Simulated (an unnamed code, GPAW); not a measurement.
**Work function of W2CCl2 MXene monolayer at several levels**

Wanted: work functions and dipole of W2CCl2 MXene monolayer, with the cost of each level.

Main program and level: GPAW 26.7.0 and the unnamed code; unnamed-code plane waves; layer without images along its normal, relaxation of atoms and in-plane cell, in the first sound run; inputs show where later runs differ.

### 1. Starting point

The cell holds 5 atoms: 2 Cl, 2 W and 1 C. Cell: a = 3.125 Å, b = 3.125 Å, c = 21.863 Å, α = 90.0°, β = 90.0°, γ = 120.0°. Vacuum lies along c.

Coordinates:

```cif
data_structure
_symmetry_space_group_name_H-M 'P 1'
_symmetry_Int_Tables_number 1
_cell_length_a 3.1254
_cell_length_b 3.1254
_cell_length_c 21.8631
_cell_angle_alpha 90.000
_cell_angle_beta 90.000
_cell_angle_gamma 120.000
_cell_volume 184.95
loop_
_atom_site_label
_atom_site_type_symbol
_atom_site_fract_x
_atom_site_fract_y
_atom_site_fract_z
_atom_site_occupancy
Cl1 Cl 0.33333 0.66667 0.36591 1
W2 W 0.66667 0.33333 0.44359 1
C3 C 0.00000 0.00000 0.50000 1
W4 W 0.33333 0.66667 0.55641 1
Cl5 Cl 0.66667 0.33333 0.63409 1
```

### 2. Relaxation

Forces are removed first; all later runs use this geometry.

Contents of input.yaml:

```yaml
crystal:
  lattice:
    - [3.125408, 0.0, 0.0]
    - [-1.562704, 2.7066827252, 0.0]
    - [0.0, 0.0, 21.8631248253]
  atoms:
    - { symbol: Cl, position: [0.3333333333, 0.6666666667, 0.3659129271] }
    - { symbol: W, position: [0.6666666667, 0.3333333333, 0.4435943975] }
    - { symbol: C, position: [0.0, 0.0, 0.5] }
    - { symbol: W, position: [0.3333333333, 0.6666666667, 0.5564056025] }
    - { symbol: Cl, position: [0.6666666667, 0.3333333333, 0.6340870729] }
  periodic: [true, true, false]
kpoints:
  mp_grid: { grid: [12, 12, 1] }
hamiltonian:
  xc: pbe
scf:
  occupations: { method: fermi_dirac, width: 0.05 }
relax:
  f_tol: 0.01
  max_steps: 90
  cell: {}
```

Run with:

```sh
> dft run input.yaml --threads 4 --pin off --max-ram 8192MiB --backend cpu --events-out ev --progress --plain --runs-dir out
```

Numbers of over 12 decimals in the logs are rounded to 6 here.

The program printed:

```text
Warning: crystal.periodic: the lattice vector that does not repeat stood 0.000° off the slab's normal, 21.863 Å along it as the deck builds it. The run solves the slab on a vector along the normal, 35.526 Å long, with every atom where it was (on the deck's vector they left 16.00 Å outside them, and the widest stretch free of ions among them is 1.70 Å). A fractional position that the run reports is one of the run's ce [...]
crystal.periodic: the lattice vector that does not repeat stood 0.000° off the slab's normal, 21.863 Å along it as the deck builds it. The run solves the slab on a vector along the normal, 35.526 Å long, with every atom where it was (on the deck's vector they left 16.00 Å outside them, and the widest stretch free of ions among them is 1.70 Å). A fractional position that the run reports is one of the run's cell, which [...]
Engine: dft, x86_64-unknown-linux-gnu
Pseudopotentials: kind: paw
Pseudopotential: Cl, paw, valence charge 7, recommended cutoff 420 eV (normal), Cl.paw
Pseudopotential: W, paw, valence charge 14, recommended cutoff 420 eV (normal), W.paw
Pseudopotential: C, paw, valence charge 4, recommended cutoff 420 eV (normal), C.paw
Functional definition: PBE
  parameter kappa = 0.804
  parameter beta = 0.066725
  exchange = pbe_x(kappa = kappa, mu = beta*pi^2/3)
  correlation = pbe_c(beta = beta)
Crystal: 5 atoms, lattice volume = 300.534 Å³
Basis set: ecut = 420 eV, 5819 PW (Γ), exchange–correlation on 48×48×480 points (8 copies of the dense FFT grid, shifted against one another)
Bands: 28, of which v1, the nominal top of the filled ones, is band 23 counted from 1 (22 counted from 0)
Symmetry: 12 space group operations
Space group: P-3m1 (ITA 164), of the structure as read, at distance tolerance 6.7e-5 Å
k-points: 19 of 144
Non-local potential: Cl, projectors of the file, l = 0: 2, l = 1: 2, l = 2: 2
Non-local potential: W, projectors of the file, l = 0: 3, l = 1: 2, l = 2: 2, l = 3: 1
Non-local potential: C, projectors of the file, l = 0: 2, l = 1: 2, l = 2: 1
PAW form: soft (Blöchl's): semilocal exchange-correlation on the pseudo side does not see the compensation charge
PAW one-centre angular grid: Cl, 110 points (default); XC on 64 Gauss nodes
PAW one-centre angular grid: W, 590 points (default); XC on 64 Gauss nodes
PAW one-centre angular grid: C, 110 points (default); XC on 64 Gauss nodes
Initial density: superposition of atomic densities (neutral atoms: chi_scale 0, normalization atom), corrected by the library's trained network
Initial wavefunctions: pseudopotential atomic-orbital guess
Functional: x = pbe(κ = 0.804, μ = 0.219515), c = pbe(β = 0.066725)
SCF iter   1: F=—  HF=-23179.227590 eV  |F-HF|=—  |Δ(HF+E_count)|=         —  Δρ=7.65e-3  dr2=9.00e-1  ethr=1.77e-3  ⟨swp⟩=13.4  Hψ=4153  notcnv=0
preconditioner: auto → LDOS  [metal: Δε(μ)=0.075 eV  Ē_g=8.820 eV  σ=0.050 eV  W_gap=0.36  n_scr=22 (ndim 8)  ℏωp=11.7 eV  f_vac=0.736  D(μ)=3.72/eV (n_scr^D=16)  β→1.0]
SCF iter   2: F=—  HF=-23179.113924 eV  |F-HF|=—  |Δ(HF+E_count)|=   1.14e-1  Δρ=2.58e-3  dr2=4.21e-2  ethr=1.77e-3  ⟨swp⟩=3.1  Hψ=963  notcnv=0
SCF iter   3: F=—  HF=-23179.110210 eV  |F-HF|=—  |Δ(HF+E_count)|=   3.71e-3  Δρ=1.30e-3  dr2=1.23e-2  ethr=9.15e-5  ⟨swp⟩=3.3  Hψ=1292  notcnv=0
SCF iter   4: F=—  HF=-23179.108795 eV  |F-HF|=—  |Δ(HF+E_count)|=   1.42e-3  Δρ=4.88e-4  dr2=1.22e-3  ethr=2.67e-5  ⟨swp⟩=3.3  Hψ=1123  notcnv=0
SCF iter   5: F=—  HF=-23179.108494 eV  |F-HF|=—  |Δ(HF+E_count)|=   3.02e-4  Δρ=1.18e-4  dr2=5.97e-5  ethr=2.64e-6  ⟨swp⟩=3.3  Hψ=1193  notcnv=0
SCF iter   6: F=—  HF=-23179.108426 eV  |F-HF|=—  |Δ(HF+E_count)|=   6.71e-5  Δρ=2.96e-5  dr2=2.22e-6  ethr=1.30e-7  ⟨swp⟩=3.3  Hψ=1192  notcnv=0
SCF iter   7: F=-23179.108429 eV  HF=-23179.108429 eV  |F-HF|=6.95e-8  |Δ(HF+E_count)|=   2.76e-6  Δρ=5.68e-6  dr2=8.69e-8  ethr=2.17e-10  ⟨swp⟩=7.4  Hψ=4038  notcnv=0
SCF 1 converged in 7 iterations: F = -23179.108429 eV  dr2 = 8.69e-8
  greatest PAW one-centre occupation: 0.999 electrons in one spin orbital (limit 2), on the W atom at site 3 (counted from 0), in its partial waves of l = 0
relax step   1: F+E_penalty+E_count = -23179.10842926 eV  Δ(F+E_penalty+E_count) = +0.000e0 eV  max|allowed force component| = 1.828e0 eV/Å  Δτ_max = 0.0000 Å  P = +0.504 N/m  Ω = 300.534 Å³  fix = [c, alpha, beta]  reactions: c +0.000 N/m  (7 SCF iters, dr2 threshold 1.00e-7 eV, accepted)
Crystal: 5 atoms, lattice volume = 290.149 Å³
Basis set: ecut = 420 eV, 5627 PW (Γ), exchange–correlation on 48×48×480 points (8 copies of the dense FFT grid, shifted against one another)
Initial density: handed on by an earlier stage of this run
Initial wavefunctions: those handed on with the density
iter 1 solved again at ethr=8.75e-4 eV; its pass at ethr=3.10e-3 eV (dr2=4.02e-1 eV) is discarded
SCF iter   1: F=—  HF=-23179.538038 eV  |F-HF|=—  |Δ(HF+E_count)|=         —  Δρ=7.57e-3  dr2=4.06e-1  ethr=8.75e-4  ⟨swp⟩=2.1  Hψ=4667  notcnv=0
preconditioner: auto → LDOS  [metal: Δε(μ)=0.044 eV  Ē_g=8.760 eV  σ=0.050 eV  W_gap=0.22  n_scr=22 (ndim 8)  ℏωp=11.9 eV  f_vac=0.726  D(μ)=3.61/eV (n_scr^D=16)  β→1.0]
SCF iter   2: F=—  HF=-23179.485966 eV  |F-HF|=—  |Δ(HF+E_count)|=   5.21e-2  Δρ=2.47e-3  dr2=6.83e-2  ethr=8.75e-4  ⟨swp⟩=2.8  Hψ=898  notcnv=0
SCF iter   3: F=—  HF=-23179.478717 eV  |F-HF|=—  |Δ(HF+E_count)|=   7.25e-3  Δρ=1.72e-3  dr2=2.33e-2  ethr=1.49e-4  ⟨swp⟩=3.6  Hψ=1258  notcnv=0
SCF iter   4: F=—  HF=-23179.474756 eV  |F-HF|=—  |Δ(HF+E_count)|=   3.96e-3  Δρ=4.91e-4  dr2=1.22e-3  ethr=5.06e-5  ⟨swp⟩=2.7  Hψ=1100  notcnv=0
SCF iter   5: F=—  HF=-23179.474502 eV  |F-HF|=—  |Δ(HF+E_count)|=   2.54e-4  Δρ=1.17e-4  dr2=4.05e-5  ethr=2.66e-6  ⟨swp⟩=3.9  Hψ=1361  notcnv=0
SCF iter   6: F=—  HF=-23179.474447 eV  |F-HF|=—  |Δ(HF+E_count)|=   5.52e-5  Δρ=2.60e-5  dr2=1.32e-6  ethr=8.80e-8  ⟨swp⟩=3.4  Hψ=1265  notcnv=0
SCF iter   7: F=-23179.474451 eV  HF=-23179.474451 eV  |F-HF|=2.38e-7  |Δ(HF+E_count)|=   3.84e-6  Δρ=6.87e-6  dr2=1.53e-7  ethr=1.09e-9  ⟨swp⟩=8.8  Hψ=3138  notcnv=0
SCF 2 converged in 7 iterations: F = -23179.474451 eV  dr2 = 1.53e-7
relax step   2: F+E_penalty+E_count = -23179.47445101 eV  Δ(F+E_penalty+E_count) = -3.660e-1 eV  max|allowed force component| = 6.852e-1 eV/Å  Δτ_max = 0.1943 Å  P = +0.334 N/m  Ω = 290.149 Å³  energy of the carried Pulay correction = +1.766e-3 eV  fix = [c, alpha, beta]  reactions: c +0.000 N/m  (7 SCF iters, dr2 threshold 5.00e-7 eV, accepted)
Crystal: 5 atoms, lattice volume = 290.999 Å³
[...]
[... from here on, the SCF cycles and remarks between the steps are left out ...]
relax step   4: F+E_penalty+E_count = -23179.46601494 eV  Δ(F+E_penalty+E_count) = +7.632e-2 eV  max|allowed force component| = 3.082e0 eV/Å  Δτ_max = 0.1662 Å  P = +15.823 N/m  Ω = 295.077 Å³  energy of the carried Pulay correction = +9.204e-4 eV  fix = [c, alpha, beta]  (7 SCF iters, dr2 threshold 5.00e-7 eV, rejected (line search))
relax step   5: F+E_penalty+E_count = -23179.85030253 eV  Δ(F+E_penalty+E_count) = -3.080e-1 eV  max|allowed force component| = 1.295e0 eV/Å  Δτ_max = 0.0830 Å  P = +4.786 N/m  Ω = 303.223 Å³  energy of the carried Pulay correction = -4.474e-4 eV  fix = [c, alpha, beta]  reactions: c +0.000 N/m  (11 SCF iters, accepted)
relax step   6: F+E_penalty+E_count = -23180.08092490 eV  Δ(F+E_penalty+E_count) = -2.306e-1 eV  max|allowed force component| = 7.542e-1 eV/Å  Δτ_max = 0.0972 Å  P = +5.831 N/m  Ω = 315.054 Å³  energy of the carried Pulay correction = -2.370e-3 eV  fix = [c, alpha, beta]  reactions: c +0.000 N/m  (6 SCF iters, dr2 threshold 5.00e-7 eV, accepted)
relax step   7: F+E_penalty+E_count = -23180.29720553 eV  Δ(F+E_penalty+E_count) = -2.163e-1 eV  max|allowed force component| = 5.051e-1 eV/Å  Δτ_max = 0.1026 Å  P = +1.379 N/m  Ω = 332.282 Å³  energy of the carried Pulay correction = -5.040e-3 eV  fix = [c, alpha, beta]  reactions: c +0.000 N/m  (6 SCF iters, dr2 threshold 5.00e-7 eV, accepted)
relax step   8: F+E_penalty+E_count = -23180.45810121 eV  Δ(F+E_penalty+E_count) = -1.609e-1 eV  max|allowed force component| = 7.723e-1 eV/Å  Δτ_max = 0.1940 Å  P = -0.394 N/m  Ω = 354.826 Å³  energy of the carried Pulay correction = -8.324e-3 eV  fix = [c, alpha, beta]  reactions: c -0.000 N/m  (6 SCF iters, dr2 threshold 5.00e-7 eV, accepted)
relax step   9: F+E_penalty+E_count = -23180.47164904 eV  Δ(F+E_penalty+E_count) = -1.355e-2 eV  max|allowed force component| = 1.575e-1 eV/Å  Δτ_max = 0.0474 Å  P = +0.513 N/m  Ω = 347.835 Å³  energy of the carried Pulay correction = -7.330e-3 eV  fix = [c, alpha, beta]  reactions: c +0.000 N/m  (5 SCF iters, dr2 threshold 5.00e-7 eV, accepted)
relax step  10: F+E_penalty+E_count = -23180.47869526 eV  Δ(F+E_penalty+E_count) = -7.046e-3 eV  max|allowed force component| = 9.503e-2 eV/Å  Δτ_max = 0.0272 Å  P = +0.110 N/m  Ω = 350.728 Å³  energy of the carried Pulay correction = -7.744e-3 eV  fix = [c, alpha, beta]  reactions: c +0.000 N/m  (5 SCF iters, dr2 threshold 5.00e-7 eV, accepted)
relax step  11: F+E_penalty+E_count = -23180.47923028 eV  Δ(F+E_penalty+E_count) = -5.350e-4 eV  max|allowed force component| = 2.234e-2 eV/Å  Δτ_max = 0.0108 Å  P = +0.125 N/m  Ω = 350.945 Å³  energy of the carried Pulay correction = -7.775e-3 eV  fix = [c, alpha, beta]  reactions: c +0.000 N/m  (5 SCF iters, dr2 threshold 5.00e-7 eV, accepted)
relax step  12: F+E_penalty+E_count = -23180.47928098 eV  Δ(F+E_penalty+E_count) = -5.070e-5 eV  max|allowed force component| = 3.971e-4 eV/Å  Δτ_max = 0.0021 Å  P = +0.004 N/m  Ω = 351.164 Å³  energy of the carried Pulay correction = -7.806e-3 eV  fix = [c, alpha, beta]  reactions: c +0.000 N/m  (5 SCF iters, dr2 threshold 3.12e-8 eV, accepted)
relax step  13: F+E_penalty+E_count = -23180.49501643 eV  Δ(F+E_penalty+E_count) = -1.574e-2 eV  max|allowed force component| = 2.049e-3 eV/Å  Δτ_max = 0.0000 Å  P = +0.201 N/m  Ω = 351.164 Å³  fix = [c, alpha, beta]  reactions: c +0.000 N/m  stress off target by 2.01e-1 N/m on what of the cell is left free  SCF on the basis re-selected at this cell (its energy is not comparable with the rows above)  (7 SCF iters)
relax step  14: F+E_penalty+E_count = -23180.49504308 eV  Δ(F+E_penalty+E_count) = -2.665e-5 eV  max|allowed force component| = 3.003e-4 eV/Å  Δτ_max = 0.0016 Å  P = +0.010 N/m  Ω = 351.688 Å³  energy of the carried Pulay correction = -7.390e-5 eV  fix = [c, alpha, beta]  reactions: c +0.000 N/m  (4 SCF iters, dr2 threshold 4.03e-8 eV, accepted)
iter 1 solved again at ethr=6.85e-8 eV; its pass at ethr=3.10e-3 eV (dr2=3.15e-5 eV) is discarded
SCF iter   1: F=—  HF=-23180.495023 eV  |F-HF|=—  |Δ(HF+E_count)|=         —  Δρ=1.22e-5  dr2=2.20e-8  ethr=6.85e-8  ⟨swp⟩=7.3  Hψ=7035  notcnv=0
SCF iter   2: F=—  HF=-23180.495115 eV  |F-HF|=—  |Δ(HF+E_count)|=   9.13e-5  Δρ=1.38e-6  dr2=1.03e-8  ethr=4.77e-11  ⟨swp⟩=6.2  Hψ=2183  notcnv=0
SCF iter   3: F=—  HF=-23180.495112 eV  |F-HF|=—  |Δ(HF+E_count)|=   2.78e-6  Δρ=7.37e-7  dr2=1.57e-9  ethr=2.24e-11  ⟨swp⟩=3.7  Hψ=1228  notcnv=0
SCF iter   4: F=—  HF=-23180.495114 eV  |F-HF|=—  |Δ(HF+E_count)|=   2.45e-6  Δρ=1.63e-7  dr2=4.67e-11  ethr=3.42e-12  ⟨swp⟩=3.9  Hψ=1203  notcnv=0
SCF iter   5: F=-23180.495115 eV  HF=-23180.495115 eV  |F-HF|=1.45e-8  |Δ(HF+E_count)|=   3.24e-7  Δρ=2.58e-8  dr2=2.91e-12  ethr=1.00e-12  ⟨swp⟩=12.5  Hψ=4328  notcnv=0
SCF 15 converged in 5 iterations: F = -23180.495115 eV  dr2 = 2.91e-12
relax step  15: F+E_penalty+E_count = -23180.49511473 eV  Δ(F+E_penalty+E_count) = -7.165e-5 eV  max|allowed force component| = 3.501e-4 eV/Å  Δτ_max = 0.0000 Å  P = +0.010 N/m  Ω = 351.688 Å³  fix = [c, alpha, beta]  reactions: c +0.000 N/m  stress off target by 1.03e-2 N/m on what of the cell is left free  SCF on the basis re-selected at this cell (its energy is not comparable with the rows above)  (5 SCF iters)
basis re-selected at this cell: Δ(F+E_penalty+E_count) = -7.165e-5 eV, ΔP = -0.000 N/m vs the last step (what re-selecting the basis moved, of the pressure what is left beyond the Pulay correction that the steps carried, after the strain that the cell walked since its last selection, with what the two solves' SCF thresholds leave and, on support functions, any second-order correction that the steps lacked; it is no m [...]
SCF converged after 5 iterations
Free energy (F): -23180.495115 eV
Harris-Foulkes:  -23180.495115 eV  (|F-HF|=1.45e-8)
Internal energy: -23180.478216 eV  (E = F + TS)
E sigma→0 (E₀):  -23180.486665 eV
Entropy (-TS):   -0.016899 eV (-3.380 meV/atom)
Fermi energy:    -4.040129 eV
--- Per-component energies (eV) ---
  E_band       = -1172.283649
  E_kinetic    = 1315.592286
  E_local      = -135456.794249  (includes V_loc(G=0)·N_el)
  E_nonlocal   = 87.125947
  E_hartree    = 66957.001858
  E_xc         = -795.839394
  E_vxc        = -780.902369  (∫ρ·V_xc dr)
  E_paw        = -18543.391829  (= ΣΔE_a)
  E_vpaw       = -251.309418  (= ΣTr[D̂ρ^β])
  E_aug_tail   = 0.000062  (compensation charges beyond the density's cutoff)
  E_ewald      = 63255.827102
  E_smearing   = -0.016899  (= −TS)
  E_closure    = 0.000000  (closes the sum)
  Σ components = -23180.495115   (vs F -23180.495115, Δ=0.00e0)
--- Forces (eV/Å), atoms counted from 1 ---
  atom   1  Cl     0.00000000    -0.00000000     0.00035005
  atom   2  W      0.00000000     0.00000000     0.00022400
  atom   3  C     -0.00000000     0.00000000     0.00000000
  atom   4  W      0.00000000    -0.00000000    -0.00022400
  atom   5  Cl    -0.00000000     0.00000000    -0.00035005
  max |Σ_I F_I| component: 1.39e-17 eV/Å
--- 2D stress c σ (N/m, compression-positive) ---
        0.010312      -0.000000       0.000000
        0.000000       0.010312      -0.000000
        0.000000      -0.000000       0.000000
  P = ½ c Tr σ = 0.0103 N/m
--- Relaxed structure (13 steps of the walk, 12 accepted, 2 SCFs on fresh bases) ---
  F+E_penalty+E_count = -23180.49511473 eV   max|allowed force component| = 3.501e-4 eV/Å   (the final SCF, on the basis selected at the relaxed cell)
  cell:  # Å, volume = 351.6883 Å³
    - [3.380952, 0, 0]
    - [-1.690476, 2.927990, 0]
    - [0, 0, 35.526250]
  atoms:
    - { symbol: Cl, position: [0.333333, 0.666667, 0.230947] }
    - { symbol: W, position: [0.666667, 0.333333, 0.281917] }
    - { symbol: C, position: [0, 0, 0.307704] }
    - { symbol: W, position: [0.333333, 0.666667, 0.333491] }
    - { symbol: Cl, position: [0.666667, 0.333333, 0.384460] }
```

Run time: 35 s. Hardware: 4 threads of Intel Xeon Platinum 8488C (Sapphire Rapids), shared host; peak memory 0.81 GiB; 2.2 min of CPU time.

Step by step:

```csv
step,energy less that of the first step (eV),largest force component (eV/Å),volume (Å³)
1,0.0000,1.8278,300.53
2,-0.3660,0.6852,290.15
3,-0.4339,0.8937,291.00
4,-0.3576,3.0818,295.08
5,-0.7419,1.2954,303.22
6,-0.9725,0.7542,315.05
7,-1.1888,0.5051,332.28
8,-1.3497,0.7723,354.83
9,-1.3632,0.1575,347.84
10,-1.3703,0.0950,350.73
11,-1.3708,0.0223,350.95
12,-1.3709,0.0004,351.16
13*,-1.3866,0.0020,351.16
14,-1.3866,0.0003,351.69
15*,-1.3867,0.0003,351.69
```

Relaxation steps marked * repeat the geometry before them on a plane-wave basis chosen anew for their cell, so energy and pressure can jump there. Relaxation step 4 was tried and not accepted.

The run keeps the 12 symmetry operations that it works with, so distortions that break them were not tested.

```csv
cell as run,before,after,change
a (Å),3.125,3.381,+8.2 %
b (Å),3.125,3.381,+8.2 %
```

The atoms that moved most (Å, along periodic axes as changes of fractional coordinates times the final cell, across vacuum about the mean position):

```csv
atom,dx,dy,dz,length
W2,0.000,0.000,0.317,0.317
W4,0.000,0.000,-0.317,0.317
Cl5,0.000,0.000,-0.205,0.205
Cl1,0.000,0.000,0.205,0.205
```

The relaxed structure:

```xyz
5
Lattice="3.3810 0.0000 0.0000 -1.6905 2.9280 0.0000 0.0000 0.0000 35.5262" Properties=species:S:1:pos:R:3
Cl    0.0000    1.9520    8.2047
W     1.6905    0.9760   10.0154
C     0.0000    0.0000   10.9316
W     0.0000    1.9520   11.8477
Cl    1.6905    0.9760   13.6584
```

Numbers from this step:

| Property | Result |
| --- | --- |
| free energy | -23180.4951 eV |
| smearing term TS | 0.01690 eV |
| gap by band count | 0.1230 eV |
| symmetry operations | 12 |

The relaxation lowered the energy of the cell by 1.39 eV.

(Continued in part 2 of 3.)

[Logs are printed without paths, hosts, clocks, repeated set-up lines and the standing remarks that a program may print on its own settings, such as how far it seeks lower states.]

[Hosts, paths, dates, database ids (printed as entryN), source tags and the programs' standing remarks are cut or masked in the printed files.]
